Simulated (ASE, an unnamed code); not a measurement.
# Relaxing random fluorite-type alloy of CaF2 and CdF2 (96 atoms)

Wanted: the relaxed structure of random fluorite-type alloy of CaF2 and CdF2 (96 atoms) and its electronic structure.

Program: the unnamed code. Level of theory: Kohn-Sham DFT, revPBE, PAW (set soft_2), plane waves. Results are calculated unless marked as measured.

**1. Starting point**

The cell holds 96 atoms: 28 Cd, 64 F and 4 Ca. Its edges and angles: a = 10.798 Å, b = 10.798 Å, c = 10.798 Å, α = 90.0°, β = 90.0°, γ = 90.0°. It derives from CaF2 (fluorite-type) and CdF2, repeated 2×2×2. Fluorite-type CaF2, 2 x 2 x 2 conventional cells, 28 of 32 Ca sites given to Cd at random (x = 0.875), lattice by Vegard's rule (a = 5.399 Å); every coordinate displaced by a Gaussian of 0.09 Å.

What the set-up can't give: The host structure and its lattice constant were typed by rule, without a check against the phase diagram. Only the Γ point is sampled, in a cell whose shortest periodic width is 11 Å.

**2. Single point at the start**

A single point comes first, to see the forces before anything moves.

Input file input.yaml:

```yaml
crystal:
  lattice:
    - [10.7982, 0.0, 0.0]
    - [0.0, 10.7982, 0.0]
    - [0.0, 0.0, 10.7982]
  atoms:
    - { symbol: Cd, position: [0.99781, 0.99575, 0.9943] }
    - { symbol: F, position: [0.12145, 0.12203, 0.12145] }
    - { symbol: F, position: [0.36885, 0.37628, 0.37203] }
    - { symbol: Cd, position: [0.99098, 0.24026, 0.23868] }
    - { symbol: F, position: [0.14031, 0.37776, 0.38033] }
    - { symbol: F, position: [0.36466, 0.12429, 0.14688] }
    - { symbol: Ca, position: [0.25046, 0.00272, 0.2439] }
    - { symbol: F, position: [0.39054, 0.12813, 0.36237] }
    - { symbol: F, position: [0.12028, 0.38628, 0.12995] }
    - { symbol: Cd, position: [0.25604, 0.24723, 0.98732] }
    - { symbol: F, position: [0.36761, 0.36017, 0.12774] }
    - { symbol: F, position: [0.11474, 0.11482, 0.37955] }
    - { symbol: Cd, position: [0.00582, 0.01064, 0.50084] }
    - { symbol: F, position: [0.13191, 0.12793, 0.62751] }
    - { symbol: F, position: [0.36174, 0.36512, 0.88164] }
    - { symbol: Cd, position: [0.00694, 0.24074, 0.76371] }
    - { symbol: F, position: [0.11568, 0.36643, 0.87479] }
    - { symbol: F, position: [0.37133, 0.11467, 0.62486] }
    - { symbol: Ca, position: [0.24949, 0.01213, 0.7558] }
    - { symbol: F, position: [0.37979, 0.11982, 0.87976] }
    - { symbol: F, position: [0.13234, 0.37534, 0.62427] }
    - { symbol: Cd, position: [0.24363, 0.25469, 0.50406] }
    - { symbol: F, position: [0.36785, 0.37836, 0.62572] }
    - { symbol: F, position: [0.12788, 0.11565, 0.88752] }
    - { symbol: Cd, position: [0.99983, 0.50108, 0.99977] }
    - { symbol: F, position: [0.13434, 0.62657, 0.12432] }
    - { symbol: F, position: [0.36593, 0.87569, 0.38028] }
    - { symbol: Ca, position: [0.00979, 0.74144, 0.26118] }
    - { symbol: F, position: [0.12275, 0.87316, 0.35756] }
    - { symbol: F, position: [0.3654, 0.61156, 0.12313] }
    - { symbol: Cd, position: [0.24465, 0.50505, 0.24591] }
    - { symbol: F, position: [0.36747, 0.62882, 0.37722] }
    - { symbol: F, position: [0.12422, 0.88943, 0.11369] }
    - { symbol: Cd, position: [0.25776, 0.75703, 0.99985] }
    - { symbol: F, position: [0.3684, 0.86649, 0.11463] }
    - { symbol: F, position: [0.1148, 0.64809, 0.36891] }
    - { symbol: Cd, position: [0.00286, 0.49248, 0.49119] }
    - { symbol: F, position: [0.13213, 0.62356, 0.61961] }
    - { symbol: F, position: [0.37563, 0.85942, 0.8802] }
    - { symbol: Cd, position: [0.99786, 0.74317, 0.75963] }
    - { symbol: F, position: [0.13085, 0.87739, 0.86082] }
    - { symbol: F, position: [0.38589, 0.63728, 0.61776] }
    - { symbol: Cd, position: [0.24977, 0.50075, 0.7419] }
    - { symbol: F, position: [0.37553, 0.63619, 0.87015] }
    - { symbol: F, position: [0.13801, 0.88344, 0.62395] }
    - { symbol: Cd, position: [0.25379, 0.75577, 0.49457] }
    - { symbol: F, position: [0.37227, 0.88191, 0.6363] }
    - { symbol: F, position: [0.11461, 0.61296, 0.87494] }
    - { symbol: Cd, position: [0.49668, 0.00664, 0.99868] }
    - { symbol: F, position: [0.62033, 0.12589, 0.1276] }
    - { symbol: F, position: [0.87138, 0.39803, 0.36864] }
    - { symbol: Cd, position: [0.49964, 0.24052, 0.25281] }
    - { symbol: F, position: [0.62086, 0.3688, 0.37545] }
    - { symbol: F, position: [0.87637, 0.12554, 0.131] }
    - { symbol: Cd, position: [0.74384, 0.99806, 0.24206] }
    - { symbol: F, position: [0.86015, 0.12213, 0.37716] }
    - { symbol: F, position: [0.63184, 0.37303, 0.12573] }
    - { symbol: Cd, position: [0.74971, 0.23645, 0.99844] }
    - { symbol: F, position: [0.87485, 0.36169, 0.1166] }
    - { symbol: F, position: [0.61228, 0.12312, 0.36808] }
    - { symbol: Cd, position: [0.49614, 0.9981, 0.50352] }
    - { symbol: F, position: [0.61593, 0.10325, 0.63746] }
    - { symbol: F, position: [0.87813, 0.36108, 0.89023] }
    - { symbol: Cd, position: [0.50779, 0.23948, 0.73405] }
    - { symbol: F, position: [0.63769, 0.36715, 0.87618] }
    - { symbol: F, position: [0.87737, 0.12511, 0.62401] }
    - { symbol: Cd, position: [0.74699, 0.99729, 0.74833] }
    - { symbol: F, position: [0.87415, 0.13206, 0.87107] }
    - { symbol: F, position: [0.61033, 0.36486, 0.6306] }
    - { symbol: Cd, position: [0.74846, 0.2603, 0.48437] }
    - { symbol: F, position: [0.88723, 0.35917, 0.62495] }
    - { symbol: F, position: [0.62557, 0.12222, 0.8655] }
    - { symbol: Cd, position: [0.50326, 0.5006, 0.992] }
    - { symbol: F, position: [0.62597, 0.60865, 0.14398] }
    - { symbol: F, position: [0.86584, 0.86127, 0.37676] }
    - { symbol: Cd, position: [0.50159, 0.74964, 0.24232] }
    - { symbol: F, position: [0.64174, 0.88368, 0.38463] }
    - { symbol: F, position: [0.86686, 0.6223, 0.1327] }
    [... 12 atom lines left out ...]
    - { symbol: Cd, position: [0.75951, 0.50502, 0.75307] }
    - { symbol: F, position: [0.86929, 0.62684, 0.88037] }
    - { symbol: F, position: [0.62566, 0.88566, 0.6124] }
    - { symbol: Cd, position: [0.75459, 0.7508, 0.49056] }
    - { symbol: F, position: [0.87034, 0.87527, 0.62237] }
    - { symbol: F, position: [0.62964, 0.61921, 0.87473] }
kpoints:
  mp_grid: { grid: [1, 1, 1] }
hamiltonian:
  xc: revpbe
scf:
  occupations: { method: fixed }
output:
  forces: true
  stress: true
  populations: true
  dos:
    method: { smearing: { sigma: 0.1 } }
    de: 0.1
    projected: { site_lists: { Ca: [Ca], Cd: [Cd], F: [F] } }
  eigenvalues: true
```

Run with:

```
dft run input.yaml --threads 4 --pin off --max-ram 8192MiB --backend cpu --events-out ev --progress --plain --runs-dir out
```

Numbers of over 12 decimals in the logs are rounded to 6 here.

The log of the run:

```text
Engine: dft, x86_64-unknown-linux-gnu
Pseudopotentials: kind: paw
Pseudopotential: Cd, paw, valence charge 20, recommended cutoff 420 eV (normal), Cd.paw
Pseudopotential: F, paw, valence charge 7, recommended cutoff 420 eV (normal), F.paw
Pseudopotential: Ca, paw, valence charge 10, recommended cutoff 420 eV (normal), Ca.paw
[... 5 lines on functional and potentials left out ...]
Crystal: 96 atoms, lattice volume = 1259.082 Å³
Basis set: ecut = 420 eV, 24573 PW (Γ), exchange–correlation on 150×150×150 points (8 copies of the dense FFT grid, shifted against one another)
Bands: 629, of which v1, the nominal top of the filled ones, is band 524 counted from 1 (523 counted from 0)
Symmetry: 1 space group operations
Space group: P1 (ITA 1), of the structure as read, at distance tolerance 1.1e-4 Å
k-points: 1
[... 10 lines on functional and potentials left out ...]
Initial density: superposition of atomic densities (neutral atoms: chi_scale 0, normalization atom), corrected by the library's trained network
Initial wavefunctions: pseudopotential atomic-orbital guess
Functional: x = revpbe(κ = 1.245, μ = 0.219515), c = pbe(β = 0.066725)
SCF iter   1: F=—  HF=-290440.030188 eV  |F-HF|=—  |Δ(HF+E_count)|=         —  Δρ=5.85e-3  dr2=3.60e-1  ethr=1.77e-3  ⟨swp⟩=5.0  Hψ=1894  notcnv=0  defer=102
preconditioner: auto → Resta (q_TF=auto, 2.646 Å⁻¹)  ε∞=4.5  [insulator: Δε(μ)=2.703 eV  Ē_g=16.072 eV  n_scr=388 (ndim 8)  ℏωp=29.9 eV  f_vac=0.136  ε∞_Penn≈4.5]
SCF iter   2: F=—  HF=-290439.954041 eV  |F-HF|=—  |Δ(HF+E_count)|=   7.61e-2  Δρ=2.04e-3  dr2=3.37e-2  ethr=3.44e-5  ⟨swp⟩=2.0  Hψ=1071  notcnv=0  defer=103
SCF iter   3: F=—  HF=-290439.955417 eV  |F-HF|=—  |Δ(HF+E_count)|=   1.38e-3  Δρ=9.15e-4  dr2=1.10e-2  ethr=3.21e-6  ⟨swp⟩=2.0  Hψ=730  notcnv=0  defer=103
SCF iter   4: F=—  HF=-290439.957468 eV  |F-HF|=—  |Δ(HF+E_count)|=   2.05e-3  Δρ=2.41e-4  dr2=9.95e-4  ethr=1.05e-6  ⟨swp⟩=2.0  Hψ=726  notcnv=0  defer=103
SCF iter   5: F=—  HF=-290439.958472 eV  |F-HF|=—  |Δ(HF+E_count)|=   1.00e-3  Δρ=1.13e-4  dr2=1.58e-4  ethr=9.49e-8  ⟨swp⟩=2.0  Hψ=883  notcnv=0  defer=103
SCF iter   6: F=—  HF=-290439.959057 eV  |F-HF|=—  |Δ(HF+E_count)|=   5.85e-4  Δρ=9.21e-5  dr2=6.75e-5  ethr=1.51e-8  ⟨swp⟩=2.0  Hψ=940  notcnv=0  defer=98
SCF iter   7: F=—  HF=-290439.954894 eV  |F-HF|=—  |Δ(HF+E_count)|=   4.16e-3  Δρ=2.07e-5  dr2=3.61e-6  ethr=6.44e-9  ⟨swp⟩=2.0  Hψ=939  notcnv=0  defer=98
SCF iter   8: F=—  HF=-290439.954913 eV  |F-HF|=—  |Δ(HF+E_count)|=   1.90e-5  Δρ=1.25e-5  dr2=1.23e-6  ethr=3.45e-10  ⟨swp⟩=2.0  Hψ=939  notcnv=0  defer=98
SCF iter   9: F=—  HF=-290439.954913 eV  |F-HF|=—  |Δ(HF+E_count)|=   7.68e-7  Δρ=3.56e-6  dr2=1.16e-7  ethr=1.17e-10  ⟨swp⟩=2.0  Hψ=939  notcnv=0  defer=98
SCF iter  10: F=-290439.954914 eV  HF=-290439.954914 eV  |F-HF|=3.21e-8  |Δ(HF+E_count)|=   2.20e-7  Δρ=1.15e-6  dr2=1.64e-8  ethr=9.54e-12  ⟨swp⟩=11.0  Hψ=3175  notcnv=0
SCF 1 converged in 10 iterations: F = -290439.954914 eV  dr2 = 1.64e-8
  greatest PAW one-centre occupation: 1.001 electrons in one spin orbital (limit 2), on the Cd atom at site 93 (counted from 0), in its partial waves of l = 1
SCF converged after 10 iterations
Free energy (F): -290439.954914 eV
Harris-Foulkes:  -290439.954914 eV  (|F-HF|=3.21e-8)
Internal energy: -290439.954914 eV  (E = F + TS)
E sigma→0 (E₀):  -290439.954914 eV
Fermi energy:    7.040698 eV
--- Per-component energies (eV) ---
  E_band       = -14209.540065
  E_kinetic    = 28581.525151
  E_local      = -129818.130203  (includes V_loc(G=0)·N_el)
  E_nonlocal   = 5937.481173
  E_hartree    = 57139.346261
  E_xc         = -10632.476867
  E_vxc        = -13438.607055  (∫ρ·V_xc dr)
  E_paw        = -130956.039246  (= ΣΔE_a)
  E_vpaw       = -19750.619907  (= ΣTr[D̂ρ^β])
  E_aug_tail   = 0.132875  (compensation charges beyond the density's cutoff)
  E_ewald      = -110688.324745
  E_core_change = -3.469314  (= ΣΔE_core)
  E_smearing   = -0.000000  (= −TS)
  E_closure    = -0.000000  (closes the sum)
  Σ components = -290439.954914   (vs F -290439.954914, Δ=0.00e0)
--- Forces (eV/Å), atoms counted from 1 ---
  atom   1  Cd    -0.08396592    -0.00516652     0.27896707
  atom   2  F      0.11234402     0.67424210     0.20552552
  atom   3  F      0.52289500     0.07832471     0.51572423
  atom   4  Cd     1.01862934     1.02605801     0.78452706
  atom   5  F     -1.16004309     0.03141053    -0.38620810
  atom   6  F      0.61698705    -0.14288939    -2.28556832
  atom   7  Ca    -0.82937029    -0.63285614     0.83692122
  atom   8  F     -1.98909603    -1.03789790     2.07902619
  atom   9  F     -0.23277440    -0.64943366    -0.11801436
  atom  10  Cd    -1.20916391    -0.17773466     2.27531216
  atom  11  F      0.44270712     0.42472205    -0.36242549
  atom  12  F      0.80803519     1.14060347    -0.84839982
  atom  13  Cd    -1.16979772    -1.69232009     0.58578089
  atom  14  F     -0.22577028     0.28329911     0.34442452
[...]
atom  95  F      0.59752626     0.08952334     0.69076196
  atom  96  F     -0.49186387     0.27873737    -0.04740150
  max |Σ_I F_I| component: 1.78e-4 eV/Å
--- Stress (GPa, compression-positive) ---
       11.890777       0.298012      -0.214095
        0.298012      11.872538      -0.685484
       -0.214095      -0.685484      11.531836
  P = ⅓ Tr σ = 11.7651 GPa (117.651 kbar)
--- Band table (eV) ---
  k-point 0: bands = ["-92.9505", "-92.8106", "-92.7794", "-92.7313", [... 613 levels ...], "18.8902", "18.9872", "19.0227", "19.0641", "19.0866", "19.1330", "19.2379", "19.2705", "19.3276", "19.3461", "19.3819", "19.4787"]
--- Löwdin populations: 96 sites ---
  site symbol       q [e]
     0     Cd     18.4362
     1      F      7.7291
     2      F      7.7314
[...]
95      F      7.7094
  spilling = 0.004345 (of n_electrons = 1048.000000)
```

It took 61 s on 4 threads of Intel Xeon Platinum 8375C at 2.90GHz (Ice Lake), shared host; peak memory 2.3 GiB; 2.6 min of CPU time.

The run gave:

| Item | Value |
| --- | --- |
| free energy | -290439.9549 eV |
| free energy per atom | -3025.4162 eV/atom |
| SCF cycles | 10 |
| pressure | 11.77 GPa |
| r.m.s. force component | 0.8881 eV/Å |
| longest force | 4.551 eV/Å |
| Fermi energy | 7.041 eV |
| gap (highest filled to lowest empty level) | 2.549 eV |
| spilling of the projection | 0.004345 |

The r.m.s. force component of 0.89 eV/Å and the pressure of 12 GPa set the starting point.

Length of the force by element:

```
element  coordination  atoms  mean length of the force (eV/Å)  spread  least  most
     Ca           all      4                             2.42    1.29   1.34  4.55
     Cd           all     28                             1.46   0.594  0.291  2.58
      F           all     64                             1.21   0.730  0.210  4.15
```

**3. Cell and atoms relaxed**

The cell is relaxed with the atoms, since the starting lattice needn't suit this functional.

input.yaml, the sections that differ from step 2:

```yaml
output:
  forces: true
relax:
  f_tol: 0.05
  max_steps: 200
  cell: {}
# crystal, kpoints, hamiltonian, scf: as in step 2
```

The log of the run:

```text
[...]
Crystal: 96 atoms, lattice volume = 1259.082 Å³
Basis set: ecut = 420 eV, 24573 PW (Γ), exchange–correlation on 150×150×150 points (8 copies of the dense FFT grid, shifted against one another)
Bands: 629, of which v1, the nominal top of the filled ones, is band 524 counted from 1 (523 counted from 0)
Symmetry: 1 space group operations
[...]
k-points: 1
[...]
SCF iter   1: F=—  HF=-290440.030555 eV  |F-HF|=—  |Δ(HF+E_count)|=         —  Δρ=5.85e-3  dr2=3.61e-1  ethr=1.77e-3  ⟨swp⟩=5.0  Hψ=1826  notcnv=0  defer=103
[...]
SCF iter  10: F=-290439.954914 eV  HF=-290439.954914 eV  |F-HF|=3.19e-8  |Δ(HF+E_count)|=   2.18e-7  Δρ=1.16e-6  dr2=1.65e-8  ethr=9.54e-12  ⟨swp⟩=3.0  Hψ=1563  notcnv=0
SCF 1 converged in 10 iterations: F = -290439.954914 eV  dr2 = 1.65e-8
[...]
relax step   1: F+E_penalty+E_count = -290439.95491361 eV  Δ(F+E_penalty+E_count) = +0.000e0 eV  max|allowed force component| = 3.001e0 eV/Å  Δτ_max = 0.0000 Å  P = +11.765 GPa  Ω = 1259.082 Å³  (10 SCF iters, dr2 threshold 1.00e-7 eV, accepted)
[... from here on, the SCF cycles and remarks between the steps are left out ...]
relax step   2: F+E_penalty+E_count = -290448.83998783 eV  Δ(F+E_penalty+E_count) = -8.885e0 eV  max|allowed force component| = 1.351e0 eV/Å  Δτ_max = 0.1981 Å  P = +1.062 GPa  Ω = 1360.552 Å³  energy of the carried Pulay correction = -3.615e-1 eV  (9 SCF iters, dr2 threshold 9.60e-6 eV, accepted)
relax step   3: F+E_penalty+E_count = -290450.60267982 eV  Δ(F+E_penalty+E_count) = -1.763e0 eV  max|allowed force component| = 9.859e-2 eV/Å  Δτ_max = 0.1938 Å  P = +0.209 GPa  Ω = 1356.264 Å³  energy of the carried Pulay correction = -3.468e-1 eV  (8 SCF iters, dr2 threshold 9.60e-6 eV, accepted)
relax step   4: F+E_penalty+E_count = -290450.61012110 eV  Δ(F+E_penalty+E_count) = -7.441e-3 eV  max|allowed force component| = 5.572e-3 eV/Å  Δτ_max = 0.0335 Å  P = -0.005 GPa  Ω = 1359.092 Å³  energy of the carried Pulay correction = -3.565e-1 eV  (7 SCF iters, dr2 threshold 6.08e-7 eV, accepted)
relax step   5: F+E_penalty+E_count = -290451.23731802 eV  Δ(F+E_penalty+E_count) = -6.272e-1 eV  max|allowed force component| = 5.494e-3 eV/Å  Δτ_max = 0.0000 Å  P = +0.790 GPa  Ω = 1359.092 Å³  stress off target by 7.96e-1 GPa  SCF on the basis re-selected at this cell (its energy is not comparable with the rows above)  (10 SCF iters)
relax step   6: F+E_penalty+E_count = -290451.23316272 eV  Δ(F+E_penalty+E_count) = +4.155e-3 eV  max|allowed force component| = 1.015e-2 eV/Å  Δτ_max = 0.0097 Å  P = +0.114 GPa  Ω = 1370.069 Å³  energy of the carried Pulay correction = -3.552e-2 eV  (8 SCF iters, dr2 threshold 1.58e-6 eV, accepted)
relax step   7: F+E_penalty+E_count = -290451.23430739 eV  Δ(F+E_penalty+E_count) = -1.145e-3 eV  max|allowed force component| = 7.363e-3 eV/Å  Δτ_max = 0.0123 Å  P = +0.102 GPa  Ω = 1370.565 Å³  energy of the carried Pulay correction = -3.718e-2 eV  (7 SCF iters, dr2 threshold 3.54e-8 eV, accepted)
relax step   8: F+E_penalty+E_count = -290451.22904382 eV  Δ(F+E_penalty+E_count) = +5.264e-3 eV  max|allowed force component| = 5.789e-3 eV/Å  Δτ_max = 0.0032 Å  P = -0.007 GPa  Ω = 1372.425 Å³  energy of the carried Pulay correction = -4.344e-2 eV  (8 SCF iters, dr2 threshold 2.78e-8 eV, accepted)
relax step   9: F+E_penalty+E_count = -290451.25069896 eV  Δ(F+E_penalty+E_count) = -2.166e-2 eV  max|allowed force component| = 5.759e-3 eV/Å  Δτ_max = 0.0000 Å  P = +0.009 GPa  Ω = 1372.425 Å³  stress off target by 1.28e-2 GPa  SCF on the basis re-selected at this cell (its energy is not comparable with the rows above)  (6 SCF iters)
[...]
SCF converged after 6 iterations
Free energy (F): -290451.250699 eV
[...]
Internal energy: -290451.250699 eV  (E = F + TS)
E sigma→0 (E₀):  -290451.250699 eV
Fermi energy:    5.020983 eV
[...]
--- Forces (eV/Å), atoms counted from 1 ---
  atom   1  Cd    -0.00047429    -0.00254580    -0.00037215
  atom   2  F      0.00406468     0.00518082    -0.00129223
  atom   3  F      0.00405684     0.00290677    -0.00206822
  atom   4  Cd     0.00006384    -0.00086233    -0.00100654
  atom   5  F      0.00397589    -0.00297945     0.00298245
  atom   6  F      0.00289909    -0.00401475     0.00032690
  atom   7  Ca    -0.00015548    -0.00104114     0.00054766
  atom   8  F     -0.00551563     0.00100015     0.00224201
  atom   9  F     -0.00356886     0.00383142     0.00225944
  atom  10  Cd    -0.00092865     0.00051027    -0.00002354
  atom  11  F     -0.00308090    -0.00452093    -0.00110226
  atom  12  F     -0.00426977    -0.00207927    -0.00352967
  atom  13  Cd    -0.00012423    -0.00223372     0.00071559
  atom  14  F      0.00382501     0.00302617    -0.00095038
[...]
atom  95  F     -0.00328007    -0.00204317     0.00019852
  atom  96  F     -0.00340611    -0.00298322    -0.00124713
  max |Σ_I F_I| component: 2.87e-6 eV/Å
--- Stress (GPa, compression-positive) ---
        0.009247       0.001926      -0.000761
        0.001926       0.010583      -0.002063
       -0.000761      -0.002063       0.007557
  P = ⅓ Tr σ = 0.0091 GPa (0.091 kbar)
--- Relaxed structure (7 steps of the walk, 7 accepted, 2 SCFs on fresh bases) ---
  F+E_penalty+E_count = -290451.25069896 eV   max|allowed force component| = 5.759e-3 eV/Å   (the final SCF, on the basis selected at the relaxed cell)
  cell:  # Å, volume = 1372.4254 Å³
    - [11.113532, -0.000754788, -0.000353715]
    - [-0.000754788, 11.113306, 0.00154152]
    - [-0.000353715, 0.00154152, 11.112030]
  atoms:
    - { symbol: Cd, position: [0.999194, 0.998993, 0.999397] }
    - { symbol: F, position: [0.127199, 0.126629, 0.124832] }
    - { symbol: F, position: [0.375865, 0.375336, 0.373241] }
    - { symbol: Cd, position: [0.999429, 0.248881, 0.249653] }
[...]
- { symbol: F, position: [0.623017, 0.621770, 0.873607] }
```

Elapsed: 5.3 min, on 4 threads; peak memory 2.3 GiB; 15 min of CPU time.

The steps of the relaxation:

```
step  energy less that of the first step (eV)  largest force component (eV/Å)  pressure (GPa)  volume (Å³)
   1                                   0.0000                          3.0012           11.77      1259.08
   2                                  -8.8851                          1.3510            1.06      1360.55
   3                                 -10.6478                          0.0986            0.21      1356.26
   4                                 -10.6552                          0.0056            0.00      1359.09
  5*                                 -11.2824                          0.0055            0.79      1359.09
   6                                 -11.2782                          0.0102            0.11      1370.07
   7                                 -11.2794                          0.0074            0.10      1370.57
   8                                 -11.2741                          0.0058           -0.01      1372.43
  9*                                 -11.2958                          0.0058            0.01      1372.43
```

Relaxation steps marked * repeat the geometry before them on a plane-wave basis chosen anew for their cell, so energy and pressure can jump there.

```
     cell as run  before   after  change
           a (Å)  10.798  11.114  +2.9 %
           b (Å)  10.798  11.113  +2.9 %
           c (Å)  10.798  11.112  +2.9 %
           α (°)   90.00   89.98  -0.0 %
volume (Å³/atom)   13.12   14.30  +9.0 %
```

The atoms that moved most (Å, as changes of fractional coordinates times the final cell):

```
atom      dx      dy      dz  length
 F36   0.088  -0.305   0.059   0.323
 F87  -0.188   0.251  -0.077   0.323
 F62   0.122   0.240  -0.146   0.307
 F74   0.013   0.188  -0.228   0.295
  F6   0.143  -0.034  -0.243   0.284
 F51   0.053  -0.248   0.061   0.261
  F8  -0.199  -0.028   0.139   0.245
 F63  -0.017   0.163  -0.179   0.243
```

The relaxation changed the energy by -118 meV/atom, and atoms moved by 0.16 Å r.m.s., 0.32 Å at most.

(Part 1 of 2 ends here.)

[Logs are printed without paths, hosts, clocks, repeated set-up lines and the standing remarks that a program may print on its own settings, such as how far it seeks lower states.]

[Hosts, paths, dates, database ids (printed as entryN), source tags and the programs' standing remarks are cut or masked in the printed files.]
